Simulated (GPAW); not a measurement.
# Ni K-edge XANES of Ni (Nickel, Fm-3m), part 2 of 4

Aim: the dependence of the Ni K near-edge features of Ni (Nickel, Fm-3m) on volume.

GPAW 26.7.0; X-ray absorption from dipole matrix elements to empty bands, plane-wave PAW RPBE.

So far. Step 2 (The field without a hole): The mesh shows no gap, so the system is treated as a metal and the core electron is put at the Fermi level (neutral cell).

## Step 4: Spectrum with XCH, Ni atom 1

The holes are 5.6 Å apart. In GPAW the data set carries the hole's charge, so charge=0 means a charged cell and charge=-1 a neutral one. The excited electron is kept in the cell, where it fills the lowest empty states and screens the hole. After the field has converged, empty bands are computed with the density fixed and the dipole matrix elements are summed.

The absorber has 12 Ni at 2.49 Å (cuboctahedral, site symmetry m-3m).

xas.py reads:

```python
import numpy as np
from ase import Atoms
from ase.parallel import parprint, paropen
from gpaw import GPAW, PW, FermiDirac, Mixer, MixerDif, setup_paths
from gpaw.test import gen
setup_paths.insert(0, '.')
gen('Ni', name='fch1s', xcname='RPBE', corehole=(1, 0, 1), write_xml=True)
from gpaw.mpi import world
world.barrier()

atoms = Atoms('Ni13',
    cell=[[-1.761935, 5.285805, 0],
     [0, -1.761935, 5.285805],
     [5.285805, 0, -1.761935]],
    scaled_positions=[[0, 0, 0],
     [0.38461538, 0.15384615, 0.46153846],
     [0.15384615, 0.46153846, 0.38461538],
     [0.46153846, 0.38461538, 0.15384615],
     [0.76923077, 0.30769231, 0.92307692],
     [0.53846154, 0.61538462, 0.84615385],
     [0.30769231, 0.92307692, 0.76923077],
     [0.84615385, 0.53846154, 0.61538462],
     [0.61538462, 0.84615385, 0.53846154],
     [0.92307692, 0.76923077, 0.30769231],
     [0.07692308, 0.23076923, 0.69230769],
     [0.69230769, 0.07692308, 0.23076923],
     [0.23076923, 0.69230769, 0.07692308]],
    magmoms=[2.0, 2.0, 2.0, 2.0, 2.0, 2.0, 2.0, 2.0, 2.0, 2.0, 2.0, 2.0, 2.0],
    pbc=True)
atoms.calc = calc = GPAW(legacy_gpaw=True, mode=PW(430, force_complex_dtype=True), xc='RPBE', setups={0: 'fch1s'},
    kpts={'size': (5, 5, 5), 'gamma': True}, occupations=FermiDirac(0.1),
    charge=-1, mixer=MixerDif(0.05, 8, 50), maxiter=150,
    convergence={'density': 0.0001, 'eigenstates': 1e-6}, txt='scf.txt')
energy = atoms.get_potential_energy() + calc.get_reference_energy()
ef = calc.get_fermi_level()
out = dict(energy=energy, fermi=ef, forces=atoms.get_forces().tolist(), magmoms=atoms.get_magnetic_moments().tolist())
parprint(f'all-electron energy {energy:.4f} eV, Fermi level {ef:.4f} eV')
ev = np.array([[calc.get_eigenvalues(k, s) for k in range(len(calc.get_ibz_k_points()))] for s in range(calc.get_number_of_spins())])
out['homo'], out['lumo'], out['counts'] = ev[ev < ef].max(), ev[ev > ef].min(), sorted(set((ev < ef).sum((0, 2)).tolist()))
out['filled'] = (ev[:, 0] < ef).sum(1).tolist()

from ase.units import Ha
from gpaw.xas import dipole_matrix_elements
nb = int(calc.get_number_of_electrons() / 2) + 153
top, nb = nb, nb + 8 + nb // 12
nscf = calc.fixed_density(kpts={'size': (7, 7, 7), 'gamma': True}, nbands=nb,
    convergence={'bands': top, 'eigenstates': 5e-3}, maxiter=60, txt='nscf.txt')
cell = atoms.cell.array
ops = [cell.T @ U.T @ np.linalg.inv(cell.T) for U in nscf.wfs.kd.symmetry.op_scc]
E = np.arange(-6, 34, 0.1)
fwhm = np.interp(E, [4, 25], [1.44, 3.5])
Y, X, zero, highest = 0, 0, 1e9, 1e9
for spin in range(nscf.get_number_of_spins()):
    wfs = nscf.wfs
    mine = wfs.bd.get_slice()  # this rank's bands
    A = dipole_matrix_elements(wfs.setups[0])
    eps = np.zeros((wfs.kd.nibzkpts, nb))
    d = np.zeros((3, A.shape[1], wfs.kd.nibzkpts, nb), complex)
    for kpt in wfs.kpt_u:
        if kpt.s == spin and 0 in kpt.P_ani:
            eps[kpt.k, mine] = kpt.eps_n * Ha
            d[:, :, kpt.k, mine] = (kpt.weight * wfs.nspins / 2) ** 0.5 * np.inner(A, kpt.P_ani[0])
    world.sum(eps)
    world.sum(d)
    T = np.einsum('amkn,bmkn->abkn', d, d.conj()).real
    T = sum(np.einsum('ai,ijkn,bj->abkn', R, T, R) for R in ops) / len(ops)
    empty = eps > ef
    zero, highest = min(zero, eps[empty].min()), min(highest, eps[:, top - 1].min())
    lines = [(eps, T, empty)] if spin == 0 else lines + [(eps, T, empty)]
for eps, T, empty in lines:
    f = np.einsum('aakn->akn', T).reshape(3, -1)
    x = eps.ravel() - zero
    w = np.interp(x, E, fwhm) / 2.35482
    g = np.exp(-0.5 * ((E[:, None] - x) / w) ** 2) / (w * (2 * np.pi) ** 0.5)
    Y = Y + (f * empty.ravel()) @ g.T
    X = X + (f * ~empty.ravel()) @ g.T
out.update(E=E.round(2).tolist(), xas=Y.tolist(), xes=X.tolist(), zero=zero, valid=highest - zero, nk=len(eps), nb=nb)
for i in range(0, len(E), 10):
    parprint(f'{E[i]:7.2f}', *(f'{v:10.3e}' for v in Y[:, i]))
import json
with paropen('out.json', 'w') as f:
    json.dump(out, f)
```

The run is started by

```sh
OMP_NUM_THREADS=1 mpirun -n 4 gpaw python xas.py
```

Numbers of over 12 decimals in the logs are rounded to 6 here.

The log of the run:

```text
Input parameters:
  charge: -1
  convergence: {density: 0.0001,
                eigenstates: 1e-06}
  kpts: {gamma: True,
         size: (5, 5, 5)}
  maxiter: 150
  mixer: {backend: pulay,
          beta: 0.05,
          method: difference,
          nmaxold: 8,
          weight: 50}
  mode: {ecut: 430.0,
         force_complex_dtype: True,
         name: pw}
  occupations: {fixmagmom: False,
                name: fermi-dirac,
                width: 0.1}
  setups: {0: fch1s}
  xc: RPBE

Initialize ...

[... PAW data sets ...]

Reference energy: -529480.672329  # eV

Spin-polarized calculation.
Initial magnetic moment: 26.000000

[... convergence settings ...]
Symmetries present (total): 6
  [... symmetry matrices ...]

125 k-points: 5 x 5 x 5 Monkhorst-Pack grid
23 k-points in the irreducible part of the Brillouin zone
       k-points in crystal coordinates                weights
   0:     0.00000000    0.00000000    0.00000000          1/125
   1:     0.20000000    0.00000000   -0.20000000          6/125
   2:     0.20000000    0.00000000    0.00000000          6/125
   3:     0.20000000    0.20000000   -0.20000000          6/125
   4:     0.20000000    0.20000000    0.00000000          6/125
   5:     0.20000000    0.20000000    0.20000000          2/125
   6:     0.40000000   -0.20000000   -0.40000000          6/125
   7:     0.40000000   -0.20000000   -0.20000000          6/125
   8:     0.40000000   -0.20000000    0.00000000          6/125
   9:     0.40000000   -0.20000000    0.20000000          6/125
          ...
  22:     0.40000000    0.40000000    0.40000000          2/125

Wave functions: Plane wave expansion
  Cutoff energy: 430.000 eV
  Number of coefficients (min, max): 2856, 2893
  Pulay-stress correction: 0.000000 eV/Ang^3 (de/decut=0.000000)
  Using FFTW library
  Wavefunction extrapolation:
    Improved wavefunction reuse through dual PAW basis

Occupation numbers: Fermi-Dirac:
  width: 0.1000  # eV

Eigensolver
   Davidson(niter=2)

Densities:
  Coarse grid: 27*27*27 grid
  Fine grid: 54*54*54 grid
  Total Charge: 0.000000

Density mixing:
  Method: difference
  Backend: pulay
  Linear mixing parameter: 0.05
  old densities: 8
  Width of damping distribution: 1.1
  Damping of long wavelength oscillations: 50

[... Hamiltonian set-up ...]
Number of atoms: 13
Number of atomic orbitals: 156
Number of bands in calculation: 145
Number of valence electrons: 209
Bands to converge: occupied

... initialized

Initializing position-dependent things.

Density initialized from atomic densities
Creating initial wave functions:
  145 bands from LCAO basis set

         Ni
             Ni
       Ni     NiNi
        Ni       Ni
         NiNi     Ni
            Ni
       Ni       Ni

Atomic positions and initial magnetic moments

Positions:
   0 Ni     0.000000    0.000000    0.000000    ( 0.0000,  0.0000,  2.0000)
   1 Ni     1.761935    1.761935   -0.000000    ( 0.0000,  0.0000,  2.0000)
   2 Ni     1.761935   -0.000000    1.761935    ( 0.0000,  0.0000,  2.0000)
   3 Ni    -0.000000    1.761935    1.761935    ( 0.0000,  0.0000,  2.0000)
   4 Ni     3.523870    3.523870    0.000000    ( 0.0000,  0.0000,  2.0000)
   5 Ni     3.523870    1.761935    1.761935    ( 0.0000,  0.0000,  2.0000)
   6 Ni     3.523870    0.000000    3.523870    ( 0.0000,  0.0000,  2.0000)
[...]
10 Ni     3.523870    0.000000   -0.000000    ( 0.0000,  0.0000,  2.0000)
  11 Ni    -0.000000    3.523870    0.000000    ( 0.0000,  0.0000,  2.0000)
  12 Ni     0.000000   -0.000000    3.523870    ( 0.0000,  0.0000,  2.0000)

Unit cell:
           periodic     x           y           z      points  spacing
  1. axis:    yes   -1.761935    5.285805    0.000000    27     0.1779
  2. axis:    yes    0.000000   -1.761935    5.285805    27     0.1779
  3. axis:    yes    5.285805    0.000000   -1.761935    27     0.1779

[...]
iter:  23  -132.823941c  -5.79  -3.82    +7.2437
iter:  24  -132.823212c  -6.65c -3.84    +7.2438
iter:  25  -132.822691c  -5.68  -3.92    +7.2335
iter:  26  -132.822637c  -6.06c -4.05c   +7.2308

Converged after 26 iterations.

Dipole moment: (-0.000000, 0.000000, 0.000000) |e|*Ang

Total magnetic moment: (0.000000, 0.000000, 7.230768)
Local magnetic moments:
   0 Ni ( 0.000000,  0.000000,  0.033060)
   1 Ni ( 0.000000,  0.000000,  0.638300)
   2 Ni ( 0.000000,  0.000000,  0.638300)
   3 Ni ( 0.000000,  0.000000,  0.638300)
   4 Ni ( 0.000000,  0.000000,  0.640139)
   5 Ni ( 0.000000,  0.000000,  0.638300)
   6 Ni ( 0.000000,  0.000000,  0.640139)
[...]
10 Ni ( 0.000000,  0.000000,  0.640139)
  11 Ni ( 0.000000,  0.000000,  0.640139)
  12 Ni ( 0.000000,  0.000000,  0.640139)

Energy contributions relative to reference atoms: (reference = -529480.672329)

Kinetic:       +151.009877
Potential:     -124.948325
External:        +0.000000
XC:            -159.874451
Entropy (-ST):   -0.665839
Local:           +1.323182
SIC:             +0.000000
--------------------------
Free energy:   -133.155556
Extrapolated:  -132.822637

Spin contamination: 1.578567 electrons
Showing only first 2 kpts
                      Up                     Down
 Kpt  Band  Eigenvalues  Occupancy  Eigenvalues  Occupancy
  0   102      7.89101    0.99935      8.61705    0.51907
  0   103      7.90479    0.99925      8.64139    0.45832
  0   104      7.90479    0.99925      8.64139    0.45832
  0   105      9.24764    0.00197      9.70379    0.00002

  1   102      7.98973    0.99826      8.73615    0.24700
  1   103      8.00289    0.99801      8.78388    0.16910
  1   104      8.06392    0.99634      8.83954    0.10446
  1   105      8.51868    0.74269      9.09368    0.00910

Fermi level: 8.62468

No gap
No difference between direct/indirect transitions

Forces in eV/Ang:
  0 Ni    0.00000    0.00000    0.00000
  1 Ni    0.12493    0.11054   -0.00343
  2 Ni    0.11054   -0.00343    0.12493
  3 Ni   -0.00343    0.12493    0.11054
  4 Ni   -0.01754   -0.12469    0.14857
  5 Ni    0.00343   -0.12493   -0.11054
  6 Ni   -0.12469    0.14857   -0.01754
[...]
10 Ni   -0.14857    0.01754    0.12469
 11 Ni    0.12469   -0.14857    0.01754
 12 Ni    0.01754    0.12469   -0.14857
Scalar-relativistic atomic RPBE calculation for Ni (Nickel, Z=28)
Core hole in 1s state (1s occupation: 1.0)
600 radial gridpoints.
|------------------------------------------------|
|------------------------------------------------|
[... the atom generator's iteration count ...]

Energy contributions:
-------------------------
Kinetic:    +1226.478310
XC:           -55.111526
Potential:  -2384.039349
-------------------------
Total:      -1212.672565

state      eigenvalue         ekin         rmax
-----------------------------------------------
1s^1.0 :  -313.953895   397.596537        0.035
2s^2.0 :   -39.001041    77.046575        0.200
2p^6.0 :   -34.470805    76.182779        0.159
3s^2.0 :    -4.895927    17.156314        0.619
3p^6.0 :    -3.438124    15.430647        0.618
3d^8.0 :    -0.937399    10.873898        0.587
4s^2.0 :    -0.555255     1.902127        2.001
4p^0.0 :    -0.325555     1.184427        2.439
-----------------------------------------------
(units: Bohr and Hartree)

Generating PAW setup
Kinetic energy of the core from tauc = 1052.155131191901
Cutoffs:
rc(s)=2.200
rc(p)=2.280
rc(d)=2.150
rc(vbar)=2.220
rc(comp)=2.180
rc(nct)=2.280

Kinetic energy of the core states: 1043.098991
Charge: 1.0
Core electrons: 11.0
Valence electrons: 16.0
Pseudo-core charge: 0.028319
Shape function alpha=2.104
Pseudo-electron charge 3.616933
state    eigenvalue         norm
--------------------------------
4s(2) :    -0.555255     1.111742
*s    :     0.444745
3p(6) :    -3.438124     0.034090
4p(0) :    -0.325555     1.016715
3d(8) :    -0.937399     0.145074
*d    :     0.062601
--------------------------------

Diagonalizing with gridspacing h=0.050

state   all-electron     PAW
-------------------------------
4s:      -0.555255    -0.555615
3p:      -3.438124    -3.438753
3d:      -0.937399    -0.938089
*f:                   -0.021592
-------------------------------
all-electron energy -529613.4950 eV, Fermi level 8.6247 eV
  -6.00  5.862e-30  5.862e-30  5.862e-30
  -5.00  1.676e-23  1.676e-23  1.676e-23
  -4.00  3.415e-18  3.415e-18  3.415e-18
  -3.00  5.061e-14  5.061e-14  5.061e-14
  -2.00  5.702e-11  5.702e-11  5.702e-11
  -1.00  5.464e-09  5.464e-09  5.464e-09
  -0.00  6.043e-08  6.043e-08  6.043e-08
[...]
31.00  2.902e-07  2.902e-07  2.902e-07
  32.00  2.667e-07  2.667e-07  2.667e-07
  33.00  2.570e-07  2.570e-07  2.570e-07
```

Wall time 6 min (4 MPI ranks of AMD EPYC 9R45 (Zen 5), shared host); peak memory 1.2 GiB; 24 min of CPU time.

The Ni K spectrum, Ni atom 1, excited-electron core hole (neutral cell) (energy from the lowest empty level; intensity scaled to a mean of 1 over the first 20 eV):

| E (eV) | intensity |
| --- | --- |
| -2.0 | 0.00 |
| -1.5 | 0.00 |
| -1.0 | 0.02 |
| -0.5 | 0.08 |
| 0.0 | 0.20 |
| 0.5 | 0.36 |
| 1.0 | 0.52 |
| 1.5 | 0.63 |
| 2.0 | 0.72 |
| 2.5 | 0.78 |
| 3.0 | 0.80 |
| 3.5 | 0.78 |
| 4.0 | 0.74 |
| 4.5 | 0.67 |
| 5.0 | 0.59 |
| 5.5 | 0.55 |
| 6.0 | 0.57 |
| 6.5 | 0.64 |
| 7.0 | 0.71 |
| 7.5 | 0.76 |
| 8.0 | 0.78 |
| 8.5 | 0.79 |
| 9.0 | 0.81 |
| 9.5 | 0.84 |
| 10.0 | 0.88 |
| 10.5 | 0.94 |
| 11.0 | 1.01 |
| 11.5 | 1.09 |
| 12.0 | 1.18 |
| 12.5 | 1.26 |
| 13.0 | 1.35 |
| 13.5 | 1.45 |
| 14.0 | 1.54 |
| 14.5 | 1.61 |
| 15.0 | 1.63 |
| 15.5 | 1.62 |
| 16.0 | 1.58 |
| 16.5 | 1.52 |
| 17.0 | 1.44 |
| 17.5 | 1.37 |
| 18.0 | 1.29 |
| 18.5 | 1.22 |
| 19.0 | 1.16 |
| 19.5 | 1.10 |
| 20.0 | 1.06 |
| 20.5 | 1.04 |
| 21.0 | 1.05 |
| 21.5 | 1.10 |
| 22.0 | 1.16 |
| 22.5 | 1.24 |
| 23.0 | 1.32 |
| 23.5 | 1.38 |
| 24.0 | 1.42 |
| 24.5 | 1.41 |
| 25.0 | 1.38 |
| 25.5 | 1.33 |
| 26.0 | 1.27 |
| 26.5 | 1.21 |
| 27.0 | 1.17 |
| 27.5 | 1.14 |
| 28.0 | 1.13 |
| 28.5 | 1.13 |
| 29.0 | 1.12 |
| 29.5 | 1.10 |
| 30.0 | 1.06 |
| 30.5 | 1.02 |
| 31.0 | 0.97 |
| 31.5 | 0.92 |
| 32.0 | 0.89 |

Main maxima below 30 eV (height): 3.0 eV (0.80), 15.1 eV (1.63) and 24.2 eV (1.42). A K edge sees empty p states, which here mix into the lowest empty bands, so that weight starts at the zero.

The total-energy difference is 8330.13 eV. The tabulated edge of the element is 8333 eV. The functional leaves an error of a few eV in such absolute values.

## Step 5: Reference energy of the supercell

The cell changes for the next run, so it gets a reference energy of its own.

The cell differs from the one that the last finished run ended in (a 5.572 → 5.458 Å, b 5.572 → 5.458 Å, c 5.572 → 5.458 Å).

scf.py reads:

```python
import numpy as np
from ase import Atoms
from ase.parallel import parprint, paropen
from gpaw import GPAW, PW, FermiDirac, Mixer, MixerDif, setup_paths
from gpaw.test import gen
setup_paths.insert(0, '.')
gen('Ni', name='nch1s', xcname='RPBE', corehole=(1, 0, 0), write_xml=True)
from gpaw.mpi import world
world.barrier()

atoms = Atoms('Ni13',
    cell=[[-1.72596705, 5.17790115, 0],
     [0, -1.72596705, 5.17790115],
     [5.17790115, 0, -1.72596705]],
    scaled_positions=[[0, 0, 0],
     [0.38461538, 0.15384615, 0.46153846],
     [0.15384615, 0.46153846, 0.38461538],
     [0.46153846, 0.38461538, 0.15384615],
     [0.76923077, 0.30769231, 0.92307692],
     [0.53846154, 0.61538462, 0.84615385],
     [0.30769231, 0.92307692, 0.76923077],
     [0.84615385, 0.53846154, 0.61538462],
     [0.61538462, 0.84615385, 0.53846154],
     [0.92307692, 0.76923077, 0.30769231],
     [0.07692308, 0.23076923, 0.69230769],
     [0.69230769, 0.07692308, 0.23076923],
     [0.23076923, 0.69230769, 0.07692308]],
    magmoms=[2.0, 2.0, 2.0, 2.0, 2.0, 2.0, 2.0, 2.0, 2.0, 2.0, 2.0, 2.0, 2.0],
    pbc=True)
atoms.calc = calc = GPAW(legacy_gpaw=True, mode=PW(430, force_complex_dtype=True), xc='RPBE', setups={0: 'nch1s'},
    kpts={'size': (5, 5, 5), 'gamma': True}, occupations=FermiDirac(0.1),
    charge=0, mixer=MixerDif(0.05, 8, 50), maxiter=150,
    convergence={'density': 0.0001, 'eigenstates': 1e-6}, txt='scf.txt')
energy = atoms.get_potential_energy() + calc.get_reference_energy()
ef = calc.get_fermi_level()
out = dict(energy=energy, fermi=ef, forces=atoms.get_forces().tolist(), magmoms=atoms.get_magnetic_moments().tolist())
parprint(f'all-electron energy {energy:.4f} eV, Fermi level {ef:.4f} eV')
ev = np.array([[calc.get_eigenvalues(k, s) for k in range(len(calc.get_ibz_k_points()))] for s in range(calc.get_number_of_spins())])
out['homo'], out['lumo'], out['counts'] = ev[ev < ef].max(), ev[ev > ef].min(), sorted(set((ev < ef).sum((0, 2)).tolist()))
out['filled'] = (ev[:, 0] < ef).sum(1).tolist()
import json
with paropen('out.json', 'w') as f:
    json.dump(out, f)
```

The run is started by

```sh
OMP_NUM_THREADS=1 mpirun -n 4 gpaw python scf.py
```

The log of the run:

```text
Input parameters:
  convergence: {density: 0.0001,
                eigenstates: 1e-06}
  kpts: {gamma: True,
         size: (5, 5, 5)}
  maxiter: 150
  mixer: {backend: pulay,
          beta: 0.05,
          method: difference,
          nmaxold: 8,
          weight: 50}
  mode: {ecut: 430.0,
         force_complex_dtype: True,
         name: pw}
  occupations: {fixmagmom: False,
                name: fermi-dirac,
[...]
*s    :     0.795780
3p(6) :    -2.624023     0.051096
4p(0) :    -0.044900     1.003134
3d(8) :    -0.323916     0.223387
*d    :     0.676084
--------------------------------

Diagonalizing with gridspacing h=0.050

state   all-electron     PAW
-------------------------------
4s:      -0.204220    -0.204454
3p:      -2.624023    -2.624754
3d:      -0.323916    -0.324670
*f:                    0.069845
-------------------------------
all-electron energy -537942.8625 eV, Fermi level 9.5009 eV
[key lines of the parts left out:]
Converged after 10 iterations.
Dipole moment: (-0.000000, 0.000000, -0.000000) |e|*Ang
Free energy:    -87.497844
Fermi level: 9.50090
```

Elapsed: 71 s, on 4 MPI ranks; peak memory 0.55 GiB; 4.7 min of CPU time.

Reference energy: -537942.863 eV with the cores included.

## Step 6: Spectrum with XCH, Ni atom 1

Shorter bonds are expected to push antibonding states and scattering resonances up, and longer ones down; the cell is scaled to test that.

Changed against the first core-hole run: volume scale from 1 to 0.94.

xas.py: that of step 4 with these lines changed.

```diff
@@ -11,5 +11,5 @@
 atoms = Atoms('Ni13',
-    cell=[[-1.761935, 5.285805, 0],
-     [0, -1.761935, 5.285805],
-     [5.285805, 0, -1.761935]],
+    cell=[[-1.72596705, 5.17790115, 0],
+     [0, -1.72596705, 5.17790115],
+     [5.17790115, 0, -1.72596705]],
     scaled_positions=[[0, 0, 0],
@@ -43,3 +43,3 @@
 from gpaw.xas import dipole_matrix_elements
-nb = int(calc.get_number_of_electrons() / 2) + 153
+nb = int(calc.get_number_of_electrons() / 2) + 148
 top, nb = nb, nb + 8 + nb // 12
```

The run is started by

```sh
OMP_NUM_THREADS=1 mpirun -n 4 gpaw python xas.py
```

The log of the run:

```text
Input parameters:
  charge: -1
  convergence: {density: 0.0001,
                eigenstates: 1e-06}
  kpts: {gamma: True,
         size: (5, 5, 5)}
  maxiter: 150
  mixer: {backend: pulay,
          beta: 0.05,
          method: difference,
          nmaxold: 8,
          weight: 50}
  mode: {ecut: 430.0,
         force_complex_dtype: True,
         name: pw}
  occupations: {fixmagmom: False,
[...]
4s:      -0.555255    -0.555615
3p:      -3.438124    -3.438753
3d:      -0.937399    -0.938089
*f:                   -0.021592
-------------------------------
all-electron energy -529612.6528 eV, Fermi level 9.4653 eV
  -6.00  6.038e-30  6.038e-30  6.038e-30
  -5.00  1.719e-23  1.719e-23  1.719e-23
  -4.00  3.492e-18  3.492e-18  3.492e-18
  -3.00  5.156e-14  5.156e-14  5.156e-14
[...]
32.00  3.000e-07  3.000e-07  3.000e-07
  33.00  2.729e-07  2.729e-07  2.729e-07
[key lines of the parts left out:]
Converged after 26 iterations.
Dipole moment: (0.000000, 0.000000, -0.000000) |e|*Ang
Free energy:   -132.296651
Fermi level: 9.46525
```

It took 5.8 min on 4 MPI ranks; peak memory 1.2 GiB; 23 min of CPU time.

```csv
E (eV),first run,this run
-2.0,0.00,0.00
-1.0,0.02,0.02
0.0,0.20,0.20
1.0,0.52,0.52
2.0,0.72,0.73
3.0,0.80,0.83
4.0,0.74,0.78
5.0,0.59,0.64
6.0,0.57,0.54
7.0,0.71,0.67
8.0,0.78,0.79
9.0,0.81,0.81
10.0,0.88,0.85
11.0,1.01,0.95
12.0,1.18,1.09
13.0,1.35,1.25
14.0,1.54,1.44
15.0,1.63,1.60
16.0,1.58,1.62
17.0,1.44,1.53
18.0,1.29,1.39
19.0,1.16,1.24
20.0,1.06,1.11
21.0,1.05,1.03
22.0,1.16,1.05
23.0,1.32,1.17
24.0,1.42,1.32
25.0,1.38,1.40
26.0,1.27,1.36
27.0,1.17,1.24
28.0,1.13,1.13
29.0,1.12,1.11
30.0,1.06,1.12
31.0,0.97,1.10
32.0,0.89,1.01
```

Against the first run the r.m.s. difference is 6 %. The highest intensity below 24 eV goes from 15.1 eV (1.63) to 15.7 eV (1.63).

The photon energy of the zero moves by +0.08 eV.

(Part 2 of 4 ends here.)

[Banner, clock and machine lines of the logs are left out without a mark of their own.]

[Logs are printed without paths, hosts, clocks, repeated set-up lines and the standing remarks that a program may print on its own settings, such as how far it seeks lower states.]

[Hosts, paths, dates, database ids (printed as entryN), source tags and the programs' standing remarks are cut or masked in the printed files.]

[Lists of maxima count a maximum above −3 eV only where it reaches 4 % of the highest in the window and stands out from its surroundings by 2 % of it (1.5 % where it reaches 55 %); shoulders and weaker maxima are passed over, and of the rest the first, up to two pre-edge ones and the few strongest are named.]
